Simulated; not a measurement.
## InGaP2: gaps of superlattices

How does the period move the gap in InGaP2, and do the levels of theory agree on it?

Program: an electronic-structure code. Level of theory: PBEsol, HSE06 and G0W0, plane waves, PAW. Results are calculated unless marked as measured.

Most raw output is cut from this account.

The structure was built from a prototype and need not be the compound's stable phase.

### Step 1. Set-up

Symmetry: P-4m2, No. 115, tetragonal system. Conventional cell: a = 3.992 Å, b = 3.992 Å, c = 5.684 Å, α = 90.00°, β = 90.00°, γ = 90.00°. Ga has 4 P at 2.38 Å nearest. Nearest to P lie 2 Ga at 2.38 Å and 2 In at 2.52 Å. In has 4 P at 2.52 Å nearest. It derives from GaP. Farther neighbours are not listed. That group holds within 0.01 Å; judged at 0.001 Å it is Pmm2 (No. 25).

The structure was relaxed with PBEsol. The runs that relaxed it are not among those shown.

### Step 2. InGaP2, (GaP)1(InP)1 along [001]: PBEsol

The cheap functional maps the bands first; the places of the edges decide which points the dearer methods must see.

This step: DFT, PBEsol, plane waves, PAW; PAW set soft_1.

File input.yaml:

```yaml
crystal:
  lattice:
    - [3.9934977685, 0.0, 0.0]
    - [0.0, 3.9912654442, 0.0]
    - [0.0, 0.0, 5.684030247]
  atoms:
    - { symbol: Ga, position: [0.0, 0.0, 0.1160816638] }
    - { symbol: P, position: [0.5, 0.0, 0.3446070586] }
    - { symbol: In, position: [0.5, 0.5, 0.6160108599] }
    - { symbol: P, position: [0.0, 0.5, 0.8870576487] }
kpoints:
  mp_grid: { grid: [6, 6, 4] }
  band_path:
    path:
      - [[0.0, 0.0, 0.0], [0.5, 0.0, 0.0], [0.5, 0.5, 0.0], [0.0, 0.5, 0.0], [0.0, 0.0, 0.0], [0.0, 0.0, 0.5], [0.5, 0.0, 0.5], [0.5, 0.5, 0.5], [0.0, 0.5, 0.5], [0.0, 0.0, 0.5]]
      - [[0.5, 0.0, 0.0], [0.5, 0.0, 0.5]]
      - [[0.0, 0.5, 0.0], [0.0, 0.5, 0.5]]
      - [[0.5, 0.5, 0.0], [0.5, 0.5, 0.5]]
    npoints: 10
hamiltonian:
  xc: pbesol
  pseudopotentials: { kind: paw, paw: { folder: soft_1 }, xc_functional: pbe }
scf:
  occupations: { method: fermi_dirac, width: 0.02 }
  n_extra_bands: 5
output:
  eigenvalues: true
  write_density: true
  write_potential: true
  elf: true
  volumetric_format: npy
```

Started as:

```console
$ dft run input.yaml --threads 4 --pin off --max-ram 17510MiB --backend cpu --events-out ev --progress --plain --runs-dir out
```

Wall time 11 s (4 threads of Arm Neoverse N1, shared host); peak memory 0.44 GiB.

This step gave:

```
filled bands         : 18
gap                  : 0.8958 eV
valence top at       : Γ
conduction bottom at : Γ
least direct gap     : 0.8958 eV
```

The gap is direct, at Γ.

### Step 3. InGaP2, (GaP)1(InP)1 along [001]: G0W0

Now the one-shot GW correction: screening in the RPA, then the self-energy of the levels asked for. This step takes PAW set soft_1 files.

This step: G0W0 on PBEsol, plane waves, PAW; PAW set soft_1.

input.yaml, the sections that differ from step 2:

```yaml
kpoints:
  mp_grid: { grid: [4, 4, 4] }
scf:
  occupations: { method: fixed }
gw:
  n_empty_bands: 175
  ecut_chi: 90.0
  qp_bands: [v2, c2]
  qp_kpoints: band_edges
  screening: { model: contour_deformation }
# crystal, hamiltonian: as in step 2
# output: removed
```

It took 2.4 min on 4 threads; peak memory 0.91 GiB; 9 min of CPU time.

This step gave:

* bands summed: 193
* RPA ε∞ on this mesh (eigenvalues): 15.61, 20.61, 20.74
* plane waves in the screening matrix: 181
* q-points in the mesh: 64
* G0W0 gap on the mesh: 1.613 eV
* k of the valence top: 0, 0, 0
* k of the conduction bottom: 0, 0, 0
* starting gap on the mesh: 0.8897 eV
* Z at the valence top: 0.7481
* Z at the conduction bottom: 0.7652
* least direct G0W0 gap on the computed points: 1.613 eV

The gap on the mesh goes from 0.89 eV to 1.61 eV, a correction of +0.72 eV. Between the two edge states, bare exchange in place of the xc potential would open the gap by 5.87 eV, and correlation takes back 5.15 eV.

### Step 4. InGaP2, (GaP)1(InP)1 along [001]: HSE06

HSE06 mixes in a quarter of exact exchange at short range. Exchange couples all pairs of k points, which makes a full band path dear, so levels are read on the mesh and at chosen points.

This step: DFT, HSE06, plane waves, PAW; PAW set soft_1.

File input.yaml:

```yaml
crystal:
  lattice:
    - [3.9934977685, 0.0, 0.0]
    - [0.0, 3.9912654442, 0.0]
    - [0.0, 0.0, 5.684030247]
  atoms:
    - { symbol: Ga, position: [0.0, 0.0, 0.1160816638] }
    - { symbol: P, position: [0.5, 0.0, 0.3446070586] }
    - { symbol: In, position: [0.5, 0.5, 0.6160108599] }
    - { symbol: P, position: [0.0, 0.5, 0.8870576487] }
kpoints:
  mp_grid: { grid: [4, 4, 4] }
  band_path:
    path:
      - [0.0, 0.0, 0.0]
      - [0.5, 0.0, 0.0]
      - [0.5, 0.5, 0.0]
      - [0.0, 0.5, 0.0]
      - [0.0, 0.0, 0.5]
      - [0.5, 0.0, 0.5]
      - [0.5, 0.5, 0.5]
      - [0.0, 0.5, 0.5]
    npoints: 1
hamiltonian:
  xc: hse06
  pseudopotentials: { kind: paw, paw: { folder: soft_1 } }
scf:
  occupations: { method: fixed }
  n_extra_bands: 5
output:
  eigenvalues: true
```

Wall time 81 s (4 threads); peak memory 2.3 GiB.

This step gave:

| Item | Value |
| --- | --- |
| gap | 1.844 eV |
| valence top at | Γ |
| conduction bottom at | Γ |
| least direct gap | 1.844 eV |
| exact-exchange fraction | 0.25 |

The gap stands +0.95 eV against PBEsol.

### Step 5. InGaP2, (GaP)1(InP)1 along [001]: PBEsol+SOC

The many-body steps leave out spin-orbit coupling, so its effect is taken from a two-component run, with twice the bands.

This step: DFT, PBEsol with spin-orbit coupling, plane waves, PAW; PAW set soft_1.

input.yaml, the sections that differ from step 4:

```yaml
kpoints:
  mp_grid: { grid: [6, 6, 4] }
  band_path:
    path:
      - [0.0, 0.0, 0.0]
      - [0.5, 0.0, 0.0]
      - [0.5, 0.5, 0.0]
      - [0.0, 0.5, 0.0]
      - [0.0, 0.0, 0.5]
      - [0.5, 0.0, 0.5]
      - [0.5, 0.5, 0.5]
      - [0.0, 0.5, 0.5]
    npoints: 1
hamiltonian:
  xc: pbesol
  pseudopotentials: { kind: paw_fr, paw: { folder: soft_1 }, xc_functional: pbe }
scf:
  occupations: { method: fermi_dirac, width: 0.02 }
  n_extra_bands: 10
magnetization:
  noncollinear: true
  spin_orbit: true
# crystal, output: as in step 4
```

Elapsed: 36 s, on 4 threads; peak memory 0.85 GiB.

Numbers from this step:

| Property | Result |
| --- | --- |
| gap | 0.8691 eV |
| valence top at | Γ |
| conduction bottom at | Γ |
| least direct gap | 0.8691 eV |

The gap stands −0.03 eV against PBEsol.

### Step 6. InGaP2, (GaP)2(InP)2 along [001]: PBEsol

This step: DFT, PBEsol, plane waves, PAW; PAW set soft_1.

File input.yaml:

```yaml
crystal:
  lattice:
    - [3.9921846874, 0.0, 0.0]
    - [0.0, 3.9946131011, 0.0]
    - [0.0, 0.0, 11.367118017]
  atoms:
    - { symbol: Ga, position: [0.0, 0.0, 0.0584875526] }
    - { symbol: P, position: [0.5, 0.0, 0.1740143415] }
    - { symbol: Ga, position: [0.5, 0.5, 0.2893808615] }
    - { symbol: P, position: [0.0, 0.5, 0.4037060052] }
    - { symbol: In, position: [0.0, 0.0, 0.5392547433] }
    - { symbol: P, position: [0.5, 0.0, 0.673910065] }
    - { symbol: In, position: [0.5, 0.5, 0.8083718985] }
    - { symbol: P, position: [0.0, 0.5, 0.9441462251] }
kpoints:
  mp_grid: { grid: [6, 6, 2] }
  band_path:
    path:
      - [[0.0, 0.0, 0.0], [0.5, 0.0, 0.0], [0.5, 0.5, 0.0], [0.0, 0.5, 0.0], [0.0, 0.0, 0.0], [0.0, 0.0, 0.5], [0.5, 0.0, 0.5], [0.5, 0.5, 0.5], [0.0, 0.5, 0.5], [0.0, 0.0, 0.5]]
      - [[0.5, 0.0, 0.0], [0.5, 0.0, 0.5]]
      - [[0.0, 0.5, 0.0], [0.0, 0.5, 0.5]]
      - [[0.5, 0.5, 0.0], [0.5, 0.5, 0.5]]
    npoints: 10
hamiltonian:
  xc: pbesol
  pseudopotentials: { kind: paw, paw: { folder: soft_1 }, xc_functional: pbe }
scf:
  occupations: { method: fermi_dirac, width: 0.02 }
  n_extra_bands: 6
output:
  eigenvalues: true
  write_density: true
  write_potential: true
  elf: true
  volumetric_format: npy
```

Run time: 36 s. Hardware: 4 threads; peak memory 0.83 GiB.

This step gave:

- gap: 0.9545 eV
- valence top at: Γ
- conduction bottom at: Γ
- least direct gap: 0.9545 eV

The gap is direct, at Γ.

The electronic bands at the labelled points (eV, zero at the top of the highest nominally filled band):

| point | band 33 | band 34 | band 35 | band 36 | band 37 | band 38 | band 39 | band 40 |
| --- | --- | --- | --- | --- | --- | --- | --- | --- |
| Γ | -1.46 | -0.14 | -0.01 | 0.00 | 0.95 | 1.39 | 1.48 | 2.35 |
| halfway | -1.47 | -1.22 | -1.21 | -0.24 | 1.84 | 2.23 | 2.54 | 2.77 |
| X | -1.12 | -1.11 | -0.81 | -0.76 | 1.28 | 1.31 | 2.90 | 2.95 |
| halfway | -2.32 | -2.29 | -1.86 | -1.82 | 2.66 | 2.68 | 3.00 | 3.07 |
| S | -2.57 | -2.57 | -2.56 | -2.56 | 1.51 | 1.51 | 1.89 | 1.89 |
| halfway | -2.32 | -2.29 | -1.86 | -1.82 | 2.66 | 2.68 | 3.00 | 3.07 |
| Y | -1.12 | -1.11 | -0.80 | -0.75 | 1.28 | 1.32 | 2.90 | 2.96 |
| halfway | -1.47 | -1.23 | -1.20 | -0.23 | 1.85 | 2.23 | 2.55 | 2.77 |
| Γ | -1.46 | -0.14 | -0.01 | 0.00 | 0.95 | 1.39 | 1.48 | 2.35 |
| halfway | -1.11 | -0.75 | -0.17 | -0.16 | 1.32 | 1.41 | 1.66 | 2.30 |
| Z | -0.78 | -0.78 | -0.43 | -0.42 | 1.36 | 1.40 | 2.24 | 2.46 |
| halfway | -0.81 | -0.79 | -0.58 | -0.44 | 1.57 | 1.75 | 2.16 | 2.74 |
| U | -1.54 | -1.51 | -0.82 | -0.76 | 2.00 | 2.01 | 2.53 | 2.57 |
| halfway | -2.08 | -2.00 | -1.90 | -1.80 | 2.10 | 2.14 | 2.53 | 2.57 |
| R | -2.87 | -2.86 | -2.84 | -2.84 | 2.44 | 2.51 | 2.55 | 2.65 |
| halfway | -2.08 | -2.00 | -1.90 | -1.80 | 2.10 | 2.14 | 2.53 | 2.57 |
| T | -1.53 | -1.51 | -0.81 | -0.76 | 2.01 | 2.02 | 2.54 | 2.58 |
| halfway | -0.81 | -0.79 | -0.58 | -0.43 | 1.57 | 1.76 | 2.16 | 2.75 |
| Z | -0.78 | -0.78 | -0.43 | -0.42 | 1.36 | 1.40 | 2.24 | 2.46 |
| jump to X | -1.12 | -1.11 | -0.81 | -0.76 | 1.28 | 1.31 | 2.90 | 2.95 |
| halfway | -1.47 | -1.46 | -0.82 | -0.76 | 1.59 | 1.61 | 2.80 | 2.81 |
| U | -1.54 | -1.51 | -0.82 | -0.76 | 2.00 | 2.01 | 2.53 | 2.57 |
| jump to Y | -1.12 | -1.11 | -0.80 | -0.75 | 1.28 | 1.32 | 2.90 | 2.96 |
| halfway | -1.47 | -1.46 | -0.80 | -0.75 | 1.60 | 1.62 | 2.80 | 2.82 |
| T | -1.53 | -1.51 | -0.81 | -0.76 | 2.01 | 2.02 | 2.54 | 2.58 |
| jump to S | -2.57 | -2.57 | -2.56 | -2.56 | 1.51 | 1.51 | 1.89 | 1.89 |

Symmetry: P-4m2, No. 115, tetragonal system. The conventional cell has a = 3.993 Å, b = 3.993 Å, c = 11.367 Å, α = 90.00°, β = 90.00°, γ = 90.00°. Nearest to Ga lie 4 P at 2.38 to 2.39 Å. Nearest to P lie 4 Ga at 2.39 Å. P has 2 Ga at 2.38 Å and 2 In at 2.52 Å nearest. Nearest to In lie 4 P at 2.52 Å. P has 4 In at 2.52 Å nearest. It derives from GaP. Farther neighbours are not listed. That group holds within 0.01 Å; judged at 0.001 Å it is Pmm2 (No. 25).

The structure was relaxed with PBEsol.

### Step 7. InGaP2, (GaP)2(InP)2 along [001]: G0W0

This step: G0W0 on PBEsol, plane waves, PAW; PAW set soft_1.

input.yaml, the sections that differ from step 6:

```yaml
kpoints:
  mp_grid: { grid: [4, 4, 2] }
scf:
  occupations: { method: fixed }
gw:
  n_empty_bands: 351
  ecut_chi: 90.0
  qp_bands: [v2, c2]
  qp_kpoints: band_edges
  screening: { model: contour_deformation }
# crystal, hamiltonian: as in step 6
# output: removed
```

It took 9 min on 4 threads; peak memory 2.6 GiB; 34 min of CPU time.

This step gave:

```
bands summed                                 : 387
RPA ε∞ on this mesh (eigenvalues)            : 15.96, 19.81, 19.89
plane waves in the screening matrix          : 349
G0W0 gap on the mesh                         : 1.677 eV
k of the valence top                         : 0, 0, 0
k of the conduction bottom                   : 0, 0, 0
starting gap on the mesh                     : 0.9482 eV
least direct G0W0 gap on the computed points : 1.677 eV
```

The gap on the mesh goes from 0.95 eV to 1.68 eV, a correction of +0.73 eV. Between the two edge states, bare exchange in place of the xc potential would open the gap by 5.89 eV, and correlation takes back 5.16 eV.

### Step 8. InGaP2, (GaP)2(InP)2 along [001]: HSE06

This step: DFT, HSE06, plane waves, PAW; PAW set soft_1.

Changes to input.yaml since step 7:

```diff
@@ -16,12 +16,24 @@
   mp_grid: { grid: [4, 4, 2] }
+  band_path:
+    path:
+      - [0.0, 0.0, 0.0]
+      - [0.5, 0.0, 0.0]
+      - [0.5, 0.5, 0.0]
+      - [0.0, 0.5, 0.0]
+      - [0.0, 0.0, 0.5]
+      - [0.5, 0.0, 0.5]
+      - [0.5, 0.5, 0.5]
+      - [0.0, 0.5, 0.5]
+    npoints: 1
 hamiltonian:
-  xc: pbesol
-  pseudopotentials: { kind: paw, paw: { folder: soft_1 }, xc_functional: pbe }
+  xc: hse06
+  pseudopotentials: { kind: paw, paw: { folder: soft_1 } }
 scf:
   occupations: { method: fixed }
-gw:
-  n_empty_bands: 351
-  ecut_chi: 90.0
-  qp_bands: [v2, c2]
-  qp_kpoints: band_edges
-  screening: { model: contour_deformation }
+  n_extra_bands: 6
+output:
+  eigenvalues: true
+  write_density: true
+  write_potential: true
+  elf: true
+  volumetric_format: npy
```

Wall time 3.2 min (4 threads); peak memory 3.7 GiB.

This step gave:

* gap: 1.909 eV
* valence top at: Γ
* conduction bottom at: Γ
* least direct gap: 1.909 eV

The gap stands +0.95 eV against PBEsol.

### Step 9. InGaP2, (GaP)2(InP)2 along [001]: PBEsol+SOC

This step: DFT, PBEsol with spin-orbit coupling, plane waves, PAW; PAW set soft_1.

Changes to input.yaml since step 8:

```diff
@@ -15,3 +15,3 @@
 kpoints:
-  mp_grid: { grid: [4, 4, 2] }
+  mp_grid: { grid: [6, 6, 2] }
   band_path:
@@ -28,7 +28,10 @@
 hamiltonian:
-  xc: hse06
-  pseudopotentials: { kind: paw, paw: { folder: soft_1 } }
+  xc: pbesol
+  pseudopotentials: { kind: paw_fr, paw: { folder: soft_1 }, xc_functional: pbe }
 scf:
-  occupations: { method: fixed }
-  n_extra_bands: 6
+  occupations: { method: fermi_dirac, width: 0.02 }
+  n_extra_bands: 12
+magnetization:
+  noncollinear: true
+  spin_orbit: true
 output:
```

The job ended after 94 s (4 threads; peak memory 1.8 GiB; 6.1 min of CPU time).

Numbers from this step:

```yaml
gap: 0.9280 eV
valence_top_at: Γ
conduction_bottom_at: Γ
least_direct_gap: 0.9280 eV
```

The gap stands −0.03 eV against PBEsol.

### Step 10. InGaP2, (GaP)3(InP)3 along [001]: PBEsol

This step: DFT, PBEsol, plane waves, PAW; PAW set soft_1.

File input.yaml:

```yaml
crystal:
  lattice:
    - [3.9927471982, 0.0, 0.0]
    - [0.0, 3.9944829234, 0.0]
    - [0.0, 0.0, 17.0516838256]
  atoms:
    - { symbol: Ga, position: [0.0, 0.0, 0.0394086134] }
    - { symbol: P, position: [0.5, 0.0, 0.11641432] }
    - { symbol: Ga, position: [0.5, 0.5, 0.1932610037] }
    - { symbol: P, position: [0.0, 0.5, 0.2701560746] }
    - { symbol: Ga, position: [0.0, 0.0, 0.3470791767] }
    - { symbol: P, position: [0.5, 0.0, 0.4232672161] }
    - { symbol: In, position: [0.5, 0.5, 0.513662467] }
    - { symbol: P, position: [0.0, 0.5, 0.6034271711] }
    - { symbol: In, position: [0.0, 0.0, 0.6931822918] }
    - { symbol: P, position: [0.5, 0.0, 0.7830200075] }
    - { symbol: In, position: [0.5, 0.5, 0.8727025445] }
    - { symbol: P, position: [0.0, 0.5, 0.9632052681] }
kpoints:
  mp_grid: { grid: [6, 6, 2] }
  band_path:
    path:
      - [[0.0, 0.0, 0.0], [0.5, 0.0, 0.0], [0.5, 0.5, 0.0], [0.0, 0.5, 0.0], [0.0, 0.0, 0.0], [0.0, 0.0, 0.5], [0.5, 0.0, 0.5], [0.5, 0.5, 0.5], [0.0, 0.5, 0.5], [0.0, 0.0, 0.5]]
      - [[0.5, 0.0, 0.0], [0.5, 0.0, 0.5]]
      - [[0.0, 0.5, 0.0], [0.0, 0.5, 0.5]]
      - [[0.5, 0.5, 0.0], [0.5, 0.5, 0.5]]
    npoints: 10
hamiltonian:
  xc: pbesol
  pseudopotentials: { kind: paw, paw: { folder: soft_1 }, xc_functional: pbe }
scf:
  occupations: { method: fermi_dirac, width: 0.02 }
  n_extra_bands: 8
output:
  eigenvalues: true
  write_density: true
  write_potential: true
  elf: true
  volumetric_format: npy
```

Run time: 79 s. Hardware: 4 threads; peak memory 1.5 GiB.

This step gave:

- gap: 0.9528 eV
- valence top at: Γ
- conduction bottom at: Γ
- least direct gap: 0.9528 eV

The gap is direct, at Γ.

The cell holds 12 atoms: 3 Ga, 6 P and 3 In. Its edges and angles: a = 3.993 Å, b = 3.994 Å, c = 17.052 Å, α = 90.0°, β = 90.0°, γ = 90.0°. It derives from GaP. Regions: GaP, 6 atoms (3 Ga and 3 P); InP, 6 atoms (3 In and 3 P). The structure's axis is c.

The structure was relaxed with PBEsol.

### Step 11. InGaP2, (GaP)3(InP)3 along [001]: HSE06

This step: DFT, HSE06, plane waves, PAW; PAW set soft_1.

File input.yaml:

```yaml
crystal:
  lattice:
    - [3.9927471982, 0.0, 0.0]
    - [0.0, 3.9944829234, 0.0]
    - [0.0, 0.0, 17.0516838256]
  atoms:
    - { symbol: Ga, position: [0.0, 0.0, 0.0394086134] }
    - { symbol: P, position: [0.5, 0.0, 0.11641432] }
    - { symbol: Ga, position: [0.5, 0.5, 0.1932610037] }
    - { symbol: P, position: [0.0, 0.5, 0.2701560746] }
    - { symbol: Ga, position: [0.0, 0.0, 0.3470791767] }
    - { symbol: P, position: [0.5, 0.0, 0.4232672161] }
    - { symbol: In, position: [0.5, 0.5, 0.513662467] }
    - { symbol: P, position: [0.0, 0.5, 0.6034271711] }
    - { symbol: In, position: [0.0, 0.0, 0.6931822918] }
    - { symbol: P, position: [0.5, 0.0, 0.7830200075] }
    - { symbol: In, position: [0.5, 0.5, 0.8727025445] }
    - { symbol: P, position: [0.0, 0.5, 0.9632052681] }
kpoints:
  mp_grid: { grid: [4, 4, 2] }
  band_path:
    path:
      - [0.0, 0.0, 0.0]
      - [0.5, 0.0, 0.0]
      - [0.5, 0.5, 0.0]
      - [0.0, 0.5, 0.0]
      - [0.0, 0.0, 0.5]
      - [0.5, 0.0, 0.5]
      - [0.5, 0.5, 0.5]
      - [0.0, 0.5, 0.5]
    npoints: 1
hamiltonian:
  xc: hse06
  pseudopotentials: { kind: paw, paw: { folder: soft_1 } }
scf:
  occupations: { method: fixed }
  n_extra_bands: 8
output:
  eigenvalues: true
```

The job ended after 8.5 min (4 threads; peak memory 7.2 GiB).

This step gave:

```
gap                  : 1.899 eV
valence top at       : Γ
conduction bottom at : Γ
least direct gap     : 1.899 eV
```

The gap stands +0.95 eV against PBEsol.

### Step 12. InGaP2, (GaP)3(InP)3 along [001]: PBEsol+SOC

This step: DFT, PBEsol with spin-orbit coupling, plane waves, PAW; PAW set soft_1.

Changes to input.yaml since step 11:

```diff
@@ -19,3 +19,3 @@
 kpoints:
-  mp_grid: { grid: [4, 4, 2] }
+  mp_grid: { grid: [6, 6, 2] }
   band_path:
@@ -32,7 +32,10 @@
 hamiltonian:
-  xc: hse06
-  pseudopotentials: { kind: paw, paw: { folder: soft_1 } }
+  xc: pbesol
+  pseudopotentials: { kind: paw_fr, paw: { folder: soft_1 }, xc_functional: pbe }
 scf:
-  occupations: { method: fixed }
-  n_extra_bands: 8
+  occupations: { method: fermi_dirac, width: 0.02 }
+  n_extra_bands: 16
+magnetization:
+  noncollinear: true
+  spin_orbit: true
 output:
```

It took 4.8 min on 4 threads; peak memory 3.5 GiB; 19 min of CPU time.

Numbers from this step:

```
gap                  : 0.9261 eV
valence top at       : Γ
conduction bottom at : Γ
least direct gap     : 0.9261 eV
```

The gap stands −0.03 eV against PBEsol.

(Continued in part 2 of 2.)

[Paths, hosts, dates, memory and timing lines, banners, echoed tables and standing remarks are left out of the program output.]

[Logs are printed without paths, hosts, clocks, repeated set-up lines and the standing remarks that a program may print on its own settings, such as how far it seeks lower states.]

[Runs of the session that timed out or met a known fault of the program may be left out.]

[Cells called generated may have been cut or substituted from an entry of the Crystallography Open Database or the Materials Project.]

[Hosts, paths, dates, database ids (printed as entryN), source tags and the programs' standing remarks are cut or masked in the printed files.]
